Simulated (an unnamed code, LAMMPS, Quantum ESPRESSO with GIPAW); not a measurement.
# 17O and 177Hf NMR of a model of amorphous hafnia

Wanted: shieldings and quadrupolar couplings for each kind of site. The system is an amorphous hafnia of 30 atoms, Hf10O20.

### 1. Making the glass

A glass has no crystal structure to start from, so one is made by melting and cooling.

10 ZrO2 are placed at random in a cube, melted at 3500 K and cooled at 50 K/ps under a pair potential with partial charges, then annealed from 600 K and put through a short minimisation. The parameters are a working set for making starting structures, not a validated force field for this composition.

glass.data reads:

```
glass

30 atoms
2 atom types

0 7.2432 xlo xhi
0 7.2432 ylo yhi
0 7.2432 zlo zhi

Masses

1 91.224 # Zr
2 15.999 # O

Atoms # charge

1 1 2.4000 5.2738 4.6654 3.2613
2 1 2.4000 0.1205 2.4957 2.9859
3 1 2.4000 6.4102 2.2091 6.7358
4 1 2.4000 1.0012 6.0779 5.6600
5 1 2.4000 6.7277 2.8302 1.2299
6 1 2.4000 3.8579 4.0921 5.4003
7 1 2.4000 1.4702 5.1124 0.6681
8 1 2.4000 1.6416 3.6810 6.0917
9 1 2.4000 2.0847 2.5433 3.4532
10 1 2.4000 7.1749 3.9599 4.4805
11 2 -1.2000 6.1830 0.1947 3.3727
12 2 -1.2000 5.0678 5.1734 0.5439
13 2 -1.2000 2.8831 4.4196 2.9904
14 2 -1.2000 0.5911 0.6791 4.3542
15 2 -1.2000 3.2593 1.3397 5.9454
16 2 -1.2000 3.7333 6.0844 5.0330
17 2 -1.2000 3.4777 3.0016 0.0089
18 2 -1.2000 6.0277 0.1093 5.2915
19 2 -1.2000 2.4468 6.9318 0.8934
20 2 -1.2000 4.1153 3.1299 3.0919
21 2 -1.2000 6.9272 6.8199 0.6628
22 2 -1.2000 5.3306 7.2024 1.6349
23 2 -1.2000 6.6297 4.5117 6.2918
24 2 -1.2000 4.5239 0.1350 6.2935
[... 3 lines left out ...]
28 2 -1.2000 1.9520 5.3045 4.3961
29 2 -1.2000 7.0837 5.2058 2.8162
30 2 -1.2000 1.3560 2.9453 1.3038
```

in.glass reads:

```
units metal
atom_style charge
boundary p p p
read_data glass.data
pair_style hybrid/overlay coul/dsf 0.25 8.0 pedone 5.5
pair_coeff * * coul/dsf
pair_coeff 1 1 pedone 0 1 1 20 # Zr-Zr
pair_coeff 1 2 pedone 0.206237 2.479675 2.436997 1 # Zr-O
pair_coeff 2 2 pedone 0.042395 1.379316 3.618701 22 # O-O
neigh_modify every 1 delay 0 check yes one 4000
minimize 1e-6 1e-6 300 3000
reset_timestep 0
timestep 0.001
velocity all create 3500 5413 mom yes rot yes
thermo_style custom step temp pe press vol density
thermo 5000
fix 1 all nvt temp 3500 3500 0.1
run 20000
unfix 1
timestep 0.002
thermo 2666
dump 1 all custom 6400 quench.dump id type xs ys zs
dump_modify 1 sort id
fix 2 all nvt temp 3500 300 0.1
run 32000
unfix 2
undump 1
thermo 2500
fix 3 all npt temp 600 300 0.1 iso 1.0 1.0 1.0
run 15000
unfix 3
fix 4 all box/relax iso 0.0
minimize 1e-10 1e-8 2000 20000
write_dump all custom final.dump id type xs ys zs modify sort id
```

Run with:

```
$ lmp -in in.glass -log none -nocite
```

Numbers of over 12 decimals in the logs are rounded to 6 here.

The program printed:

```text
LAMMPS
  orthogonal box = (0 0 0) to (7.2432 7.2432 7.2432)
  30 atoms
   Step          Temp          E_pair         E_mol          TotEng         Press
         0   0             -92.751828      0             -92.751828      784427.89
        84   0             -450.48536      0             -450.48536      40624.947
Loop for 84 steps with 30 atoms
Minimization stats:
  Stopping criterion = linesearch alpha is zero
  Energy initial, next-to-last, final =
     -92.751828  -450.485364699739  -450.485364699739
   Step          Temp          PotEng         Press          Volume        Density
         0   3500          -450.48536      77502.182      380.00686      5.3845062
      5000   4277.5209     -437.92497      80711.395      380.00686      5.3845062
     10000   2922.7077     -436.44937      98008.092      380.00686      5.3845062
     15000   3695.932      -436.20804      94345.87       380.00686      5.3845062
     20000   4404.3493     -439.26051      34692.411      380.00686      5.3845062
Loop for 20000 steps with 30 atoms
   Step          Temp          PotEng         Press          Volume        Density
     20000   4404.3493     -439.26051      34692.411      380.00686      5.3845062
     21328   2872.0246     -440.83117      128035.95      380.00686      5.3845062
     23994   2743.5184     -436.06538      118755.96      380.00686      5.3845062
     26660   3215.2499     -440.25479      46218.197      380.00686      5.3845062
     29326   2259.2345     -443.32689      68581.764      380.00686      5.3845062
     31992   2696.5307     -442.09249      96094.752      380.00686      5.3845062
     34658   2159.5604     -443.0469       48361.225      380.00686      5.3845062
     37324   1824.7112     -445.77282      47077.586      380.00686      5.3845062
     39990   2043.6565     -444.13327      97047.755      380.00686      5.3845062
     42656   1390.6211     -449.30133      31252.491      380.00686      5.3845062
     45322   1165.2441     -449.40779      3689.7426      380.00686      5.3845062
     47988   718.27447     -450.95117      5962.0917      380.00686      5.3845062
     50654   450.22806     -452.03798      716.86221      380.00686      5.3845062
     52000   269.20489     -452.07965      25505.672      380.00686      5.3845062
Loop for 32000 steps with 30 atoms
   Step          Temp          PotEng         Press          Volume        Density
     52000   269.20489     -452.07965      25505.672      380.00686      5.3845062
     52500   753.4224      -450.91709     -17545.711      390.76212      5.2363041
     55000   624.49387     -451.50695     -21572.823      385.45262      5.3084326
     57500   603.53407     -451.03292      21574.89       380.521        5.3772309
     60000   419.52839     -451.68667      14584.605      382.21069      5.353459
     62500   404.97157     -452.1757       1956.7524      385.64067      5.3058441
     65000   262.36407     -452.19285      5272.0723      380.05953      5.3837599
     67000   236.37581     -451.85179      5243.3157      381.44983      5.3641374
Loop for 15000 steps with 30 atoms
WARNING: Energy due to 1 extra global DOFs will be included in minimizer energies
   Step          Temp          PotEng         Press          Volume        Density
     67000   236.37581     -451.85179      5243.3157      381.44983      5.3641374
     67053   236.37581     -452.8932       2734.9099      379.64328      5.3896628
Loop for 53 steps with 30 atoms
Minimization stats:
  Stopping criterion = energy tolerance
  Energy initial, next-to-last, final =
     -451.851789157562  -452.893198341255  -452.893198363915
```

After the quench: Zr replaced by Hf.

### 2. Relaxing the model

Shieldings move by ppm for hundredths of an ångström, so the atoms must first be relaxed by DFT. Cell and atoms are free.

This step: DFT, PBE, plane waves, PAW, scalar-relativistic, relaxation; PAW set soft_1 (unnamed code).

input.yaml reads:

```yaml
crystal:
  lattice:
    - [7.2408892623, 0.0, 0.0]
    - [0.0, 7.2408892623, 0.0]
    - [0.0, 0.0, 7.2408892623]
  atoms:
    - { symbol: Hf, position: [0.099539, 0.062038, 0.926129] }
    - { symbol: Hf, position: [0.870373, 0.487862, 0.031103] }
    - { symbol: Hf, position: [0.77752, 0.265898, 0.604282] }
    - { symbol: Hf, position: [0.141394, 0.647967, 0.652997] }
    - { symbol: Hf, position: [0.601386, 0.876199, 0.79071] }
    - { symbol: Hf, position: [0.616277, 0.63102, 0.414385] }
    - { symbol: Hf, position: [0.443983, 0.380636, 0.929884] }
    - { symbol: Hf, position: [0.257816, 0.302745, 0.395157] }
    - { symbol: Hf, position: [0.799705, 0.999009, 0.248363] }
    - { symbol: Hf, position: [0.2788, 0.751643, 0.165865] }
    - { symbol: O, position: [0.574916, 0.172035, 0.787423] }
    - { symbol: O, position: [0.435171, 0.712062, 0.619369] }
    - { symbol: O, position: [0.466402, 0.54024, 0.170702] }
    - { symbol: O, position: [0.82922, 0.938824, 0.953451] }
    - { symbol: O, position: [0.860557, 0.553089, 0.591327] }
    - { symbol: O, position: [0.238527, 0.264894, 0.093589] }
    - { symbol: O, position: [0.265955, 0.381256, 0.689202] }
    - { symbol: O, position: [0.113101, 0.927776, 0.679223] }
    - { symbol: O, position: [0.748758, 0.959235, 0.539261] }
    - { symbol: O, position: [0.085918, 0.954031, 0.197817] }
    - { symbol: O, position: [0.190967, 0.583862, 0.377721] }
    - { symbol: O, position: [0.82613, 0.679379, 0.233098] }
    - { symbol: O, position: [0.971133, 0.24341, 0.396539] }
    - { symbol: O, position: [0.125714, 0.614252, 0.948255] }
    - { symbol: O, position: [0.359051, 0.908551, 0.943659] }
    - { symbol: O, position: [0.711245, 0.261322, 0.135431] }
    - { symbol: O, position: [0.939654, 0.287794, 0.838727] }
    - { symbol: O, position: [0.515187, 0.880514, 0.282195] }
    - { symbol: O, position: [0.541716, 0.352573, 0.46548] }
    - { symbol: O, position: [0.643134, 0.587472, 0.879311] }
  symmetry: { detect: false }
kpoints:
  mp_grid: { grid: [2, 2, 2] }
scf:
  occupations: { method: fermi_dirac, width: 0.05 }
hamiltonian:
  xc: pbe
  pseudopotentials: { kind: paw, paw: { folder: soft_1 } }
output:
  forces: true
  stress: true
relax:
  f_tol: 0.04
  max_steps: 150
  escape_saddle: false
  cell: { stress_tol: 0.4, fix: [] }
```

Run with:

```
$ dft run input.yaml --threads 4 --pin off --max-ram 16384MiB --backend cpu --events-out ev --progress --plain --runs-dir out
```

The program printed:

```text
Engine: dft, aarch64-unknown-linux-gnu
Pseudopotentials: kind: paw
Pseudopotential: Hf, paw, valence charge 26, recommended cutoff 420 eV (normal), soft_1/Hf.paw
Pseudopotential: O, paw, valence charge 6, recommended cutoff 420 eV (normal), soft_1/O.paw
Functional definition: PBE
  parameter kappa = 0.804
  parameter beta = 0.066725
  exchange = pbe_x(kappa = kappa, mu = beta*pi^2/3)
  correlation = pbe_c(beta = beta)
Crystal: 30 atoms, lattice volume = 379.643 Å³
Basis set: ecut = 420 eV, 7441 PW (Γ), exchange–correlation on 100×100×100 points (8 copies of the dense FFT grid, shifted against one another)
Bands: 228, of which v1, the nominal top of the filled ones, is band 190 counted from 1 (189 counted from 0)
Symmetry: 1 space group operations
k-points: 8
Non-local potential: Hf, projectors of the file, l = 0: 3, l = 1: 2, l = 2: 2, l = 3: 3
Non-local potential: O, projectors of the file, l = 0: 2, l = 1: 2, l = 2: 1
PAW form: soft (Blöchl's): semilocal exchange-correlation on the pseudo side does not see the compensation charge
PAW one-centre angular grid: Hf, 590 points (default); XC on 64 Gauss nodes
PAW one-centre angular grid: O, 110 points (default); XC on 64 Gauss nodes
Initial density: superposition of atomic densities (chi_scale 0.1, normalization cell, long waves kept (reshape's long-wave potential 0.06 eV rms))
Initial wavefunctions: pseudopotential atomic-orbital guess
Functional: x = pbe(κ = 0.804, μ = 0.219515), c = pbe(β = 0.066725)
SCF iter   1: F=—  HF=-168622.353363 eV  |F-HF|=—  |Δ(HF+E_count)|=         —  Δρ=8.82e-2  dr2=2.68e1  ethr=3.10e-3  ⟨swp⟩=5.2  Hψ=5502  notcnv=0  defer=97
preconditioner: auto → Resta (q_TF=auto, 2.729 Å⁻¹)  ε∞=4.8  [insulator: Δε(μ)=2.229 eV  Ē_g=18.519 eV  σ=0.050 eV  W_gap=1.00  n_scr=122 (ndim 8)  ℏωp=36.2 eV  f_vac=0.029  D(μ)=0.00/eV (n_scr^D=0)  ε∞_Penn≈4.8]
SCF iter   2: F=—  HF=-168616.617923 eV  |F-HF|=—  |Δ(HF+E_count)|=    5.74e0  Δρ=4.18e-2  dr2=6.59e0  ethr=3.10e-3  ⟨swp⟩=2.1  Hψ=3604  notcnv=0  defer=247
SCF iter   3: F=—  HF=-168615.008313 eV  |F-HF|=—  |Δ(HF+E_count)|=    1.61e0  Δρ=2.36e-2  dr2=2.05e0  ethr=1.73e-3  ⟨swp⟩=3.0  Hψ=2740  notcnv=0  defer=247
SCF iter   4: F=—  HF=-168614.661579 eV  |F-HF|=—  |Δ(HF+E_count)|=   3.47e-1  Δρ=7.40e-3  dr2=1.55e-1  ethr=5.40e-4  ⟨swp⟩=2.5  Hψ=3676  notcnv=0  defer=259
SCF iter   5: F=—  HF=-168614.762508 eV  |F-HF|=—  |Δ(HF+E_count)|=   1.01e-1  Δρ=6.63e-3  dr2=1.52e-1  ethr=4.07e-5  ⟨swp⟩=2.0  Hψ=3063  notcnv=0  defer=259
SCF iter   6: F=—  HF=-168614.735520 eV  |F-HF|=—  |Δ(HF+E_count)|=   2.70e-2  Δρ=1.31e-3  dr2=7.83e-3  ethr=4.01e-5  ⟨swp⟩=2.0  Hψ=2857  notcnv=0  defer=259
SCF iter   7: F=—  HF=-168614.739766 eV  |F-HF|=—  |Δ(HF+E_count)|=   4.25e-3  Δρ=6.16e-4  dr2=1.64e-3  ethr=2.06e-6  ⟨swp⟩=2.0  Hψ=3540  notcnv=0  defer=259
SCF iter   8: F=—  HF=-168614.740870 eV  |F-HF|=—  |Δ(HF+E_count)|=   1.10e-3  Δρ=3.35e-4  dr2=5.29e-4  ethr=4.31e-7  ⟨swp⟩=2.0  Hψ=3085  notcnv=0  defer=259
SCF iter   9: F=—  HF=-168614.740979 eV  |F-HF|=—  |Δ(HF+E_count)|=   1.10e-4  Δρ=1.18e-4  dr2=7.77e-5  ethr=1.39e-7  ⟨swp⟩=2.0  Hψ=3085  notcnv=0  defer=259
SCF iter  10: F=—  HF=-168614.739817 eV  |F-HF|=—  |Δ(HF+E_count)|=   1.16e-3  Δρ=1.13e-4  dr2=4.50e-5  ethr=2.04e-8  ⟨swp⟩=2.0  Hψ=3069  notcnv=0  defer=259
SCF iter  11: F=—  HF=-168614.739820 eV  |F-HF|=—  |Δ(HF+E_count)|=   3.37e-6  Δρ=2.54e-5  dr2=2.98e-6  ethr=1.18e-8  ⟨swp⟩=2.0  Hψ=3005  notcnv=0  defer=259
SCF iter  12: F=—  HF=-168614.739824 eV  |F-HF|=—  |Δ(HF+E_count)|=   3.89e-6  Δρ=1.52e-5  dr2=8.70e-7  ethr=7.85e-10  ⟨swp⟩=2.0  Hψ=3072  notcnv=0  defer=259
SCF iter  13: F=—  HF=-168614.739825 eV  |F-HF|=—  |Δ(HF+E_count)|=   2.23e-7  Δρ=9.40e-6  dr2=3.18e-7  ethr=2.29e-10  ⟨swp⟩=2.0  Hψ=3070  notcnv=0  defer=259
[...]
SCF converged after 5 iterations
Free energy (F): -168619.991874 eV
Harris-Foulkes:  -168619.991874 eV  (|F-HF|=2.79e-9)
Internal energy: -168619.991874 eV  (E = F + TS)
E sigma→0 (E₀):  -168619.991874 eV
Fermi energy:    13.028145 eV
--- Per-component energies (eV) ---
  E_band       = -1185.063781
  E_kinetic    = 7415.664665
  E_local      = -82990.562926  (includes V_loc(G=0)·N_el)
  E_nonlocal   = 1683.818489
  E_hartree    = 39284.118069
  E_xc         = -4092.398610
  E_vxc        = -4369.099689  (∫ρ·V_xc dr)
  E_paw        = -80250.218160  (= ΣΔE_a)
  E_vpaw       = -1493.147655  (= ΣTr[D̂ρ^β])
  E_aug_tail   = 0.016016  (compensation charges beyond the density's cutoff)
  E_ewald      = -49670.429418
  E_smearing   = -0.000000  (= −TS)
  E_closure    = 0.000000  (closes the sum)
  Σ components = -168619.991874   (vs F -168619.991874, Δ=0.00e0)
--- Forces (eV/Å), atoms counted from 1 ---
  atom   1  Hf    -0.00370200    -0.00383473     0.00237124
  atom   2  Hf    -0.00416190     0.00201967    -0.00427629
  atom   3  Hf     0.00036466    -0.00171505     0.00515961
  atom   4  Hf     0.00052191    -0.00121992    -0.00280824
  atom   5  Hf    -0.00191368     0.00881670    -0.00469157
  atom   6  Hf     0.00283540     0.00383282     0.01245521
  atom   7  Hf     0.00083244     0.00261400     0.00107210
  atom   8  Hf    -0.00641160    -0.00497029    -0.00233372
  atom   9  Hf     0.00878184     0.00218696     0.01134411
  atom  10  Hf     0.00037268     0.00141712    -0.00370877
  atom  11  O      0.00223289    -0.00264074    -0.00384292
  atom  12  O      0.00000380    -0.00024704    -0.00493462
  atom  13  O      0.00570986    -0.00506129    -0.00104232
  atom  14  O      0.00048854     0.00134853    -0.00149610
[...]
atom  26  O     -0.00698434     0.00310307     0.00282447
  atom  27  O      0.00046452     0.00843448     0.00410690
  atom  28  O     -0.00570861    -0.00410831     0.00056628
  atom  29  O     -0.00697597     0.00282067    -0.00310383
  atom  30  O      0.00210137     0.00050758    -0.00246586
  max |Σ_I F_I| component: 3.19e-5 eV/Å
--- Stress (GPa, compression-positive) ---
        0.012470      -0.010068       0.013194
       -0.010068       0.061467      -0.011850
        0.013194      -0.011849       0.037040
  P = ⅓ Tr σ = 0.0370 GPa (0.370 kbar)
--- Relaxed structure (26 steps of the walk, 26 accepted, 3 SCFs on fresh bases) ---
  F+E_penalty+E_count = -168619.99187353 eV   max|allowed force component| = 1.245e-2 eV/Å   (the final SCF, on the basis selected at the relaxed cell)
  cell:  # Å, volume = 386.4424 Å³
    - [5.795376, -0.283285, 0.076753]
    - [-0.283285, 8.255463, -0.429628]
    - [0.076753, -0.429628, 8.113810]
  atoms:
    - { symbol: Hf, position: [0.125935, 0.020688, 0.964748] }
    - { symbol: Hf, position: [0.809494, 0.408044, 0.040658] }
    - { symbol: Hf, position: [0.871815, 0.346128, 0.604980] }
    - { symbol: Hf, position: [0.194215, 0.692614, 0.721474] }
    - { symbol: Hf, position: [0.678007, 0.992811, 0.759989] }
    - { symbol: Hf, position: [0.666489, 0.653584, 0.425578] }
    - { symbol: Hf, position: [0.315789, 0.364225, 0.872546] }
    - { symbol: Hf, position: [0.332655, 0.353568, 0.302568] }
    - { symbol: Hf, position: [0.782826, 1.049708, 0.275513] }
    - { symbol: Hf, position: [0.241654, 0.714451, 0.165225] }
    - { symbol: O, position: [0.405863, 0.130537, 0.836041] }
    - { symbol: O, position: [0.516354, 0.784310, 0.637861] }
    - { symbol: O, position: [0.467281, 0.495254, 0.097904] }
    - { symbol: O, position: [0.779494, 0.993607, 1.006813] }
    - { symbol: O, position: [0.911083, 0.610666, 0.585106] }
    - { symbol: O, position: [0.125205, 0.269707, 0.087337] }
    - { symbol: O, position: [0.222538, 0.439662, 0.658857] }
    - { symbol: O, position: [0.00952346, 0.896621, 0.742063] }
    - { symbol: O, position: [0.707051, 1.097121, 0.539248] }
    - { symbol: O, position: [0.090666, 0.934240, 0.210160] }
    - { symbol: O, position: [0.308777, 0.597737, 0.375761] }
    - { symbol: O, position: [0.906429, 0.593742, 0.225996] }
    - { symbol: O, position: [1.041821, 0.243201, 0.395277] }
    - { symbol: O, position: [0.093661, 0.563088, 0.942939] }
    - { symbol: O, position: [0.332684, 0.827262, 0.945323] }
    - { symbol: O, position: [0.612754, 0.230368, 0.184944] }
    - { symbol: O, position: [0.946668, 0.224235, 0.815811] }
    - { symbol: O, position: [0.574391, 0.840457, 0.282513] }
    - { symbol: O, position: [0.605352, 0.409790, 0.459097] }
    - { symbol: O, position: [0.652776, 0.430164, 0.818326] }
```

Run time: 7 min. Hardware: 4 threads of Arm Neoverse V2, shared host; peak memory 2 GiB; 27 min of CPU time.

The steps of the relaxation (22 of 29):

```tsv
step	energy less that of the first step (eV)	largest force component (eV/Å)	pressure (GPa)	volume (Å³)
1	0.0000	1.8294	-4.42	379.64
2	-1.2085	1.0162	0.96	369.33
4	-2.1670	0.2079	0.33	377.34
5	-2.3270	0.2098	0.06	384.03
6	-2.3234	0.7820	0.19	388.88
8	-2.7056	0.5912	0.16	393.10
9	-2.8814	0.1811	0.10	394.47
10	-2.9841	0.1812	0.06	393.98
12	-3.2080	0.3249	0.10	392.90
13	-3.3799	0.3735	0.10	393.19
14	-3.6652	0.2744	-0.16	391.69
16	-3.9997	0.5870	0.41	383.14
17	-4.1996	0.5081	0.17	380.20
18	-4.3824	0.1387	-0.09	377.27
20	-4.4766	0.0774	-0.03	376.79
21	-4.4791	0.0155	-0.01	376.71
22*	-5.0534	0.0391	1.86	376.71
24	-5.1955	0.0746	0.06	385.44
25	-5.1988	0.0415	0.02	385.36
26	-5.1987	0.0117	0.01	385.56
28	-5.2488	0.0123	0.03	386.44
29*	-5.2520	0.0125	0.04	386.44
```

Relaxation steps marked * repeat the geometry before them on a plane-wave basis chosen anew for their cell, so energy and pressure can jump there. Other such steps can lie between the rows shown.

```tsv
cell as run	before	after	change
a (Å)	7.241	5.803	-19.9 %
b (Å)	7.241	8.271	+14.2 %
c (Å)	7.241	8.126	+12.2 %
α (°)	90.00	96.02	+6.7 %
β (°)	90.00	88.55	-1.6 %
γ (°)	90.00	94.80	+5.3 %
volume (Å³/atom)	12.65	12.88	+1.8 %
```

The atoms that moved most (Å, as changes of fractional coordinates times the final cell):

```tsv
atom	dx	dy	dz	length
O30	0.096	-1.275	-0.426	1.348
O19	-0.281	1.150	-0.063	1.186
O11	-0.964	-0.316	0.399	1.090
Hf5	0.409	0.954	-0.293	1.079
Hf8	0.412	0.438	-0.767	0.975
Hf7	-0.743	-0.075	-0.468	0.881
O22	0.489	-0.727	-0.015	0.876
Hf3	0.524	0.635	-0.022	0.824
```

Final coordinates:

```
Hf O
1.0
     5.79538   -0.28329    0.07675
    -0.28329    8.25546   -0.42963
     0.07675   -0.42963    8.11381
Hf O
10 20
Cartesian
  0.7980 -0.2794 7.8286
  4.5788 3.1218 0.2167
  5.0009 2.3506 4.8269
  0.9847 5.3529 5.5712
  3.7064 7.6775 5.7919
  3.7101 5.0240 3.2234
  1.7939 2.5425 6.9474
  1.8509 2.6946 2.3286
  4.2606 8.3257 1.8446
  1.2108 5.7587 1.0522
  2.3793 0.6035 6.7585
  2.8192 6.0545 4.8782
  2.5753 3.9141 0.6175
  4.3133 7.5493 7.8020
  5.1520 4.5319 4.5550
  0.6559 2.1536 0.6024
  1.2157 3.2835 5.1740
  -0.1419 7.0805 5.6365
  3.8282 8.6253 3.9583
  0.2769 7.5966 1.3108
  1.6490 4.6857 2.8157
  5.1022 4.5477 1.6482
  5.9992 1.5428 3.1827
  0.4557 4.2169 7.4161
  1.7662 6.3290 7.3403
  3.5001 1.6488 1.4487
  5.4854 1.2325 6.5957
  3.1124 6.6543 1.9753
  3.4274 3.0143 3.5954
  3.7240 3.0147 6.5050
```

(Part 1 of 3 ends here.)

[Banner, clock, file and message-heading lines were taken out of the pw.x and gipaw.x logs.]

[Logs are printed without paths, hosts, clocks, repeated set-up lines and the standing remarks that a program may print on its own settings, such as how far it seeks lower states.]

[Hosts, paths, dates, database ids (printed as entryN), source tags and the programs' standing remarks are cut or masked in the printed files.]

[Where a shifted k mesh is named, it is that of the shielding runs; field gradients and relaxations by the unnamed code can have run on the unshifted mesh.]

[This study's Quantum ESPRESSO runs used a patched development version (8.0dev).]
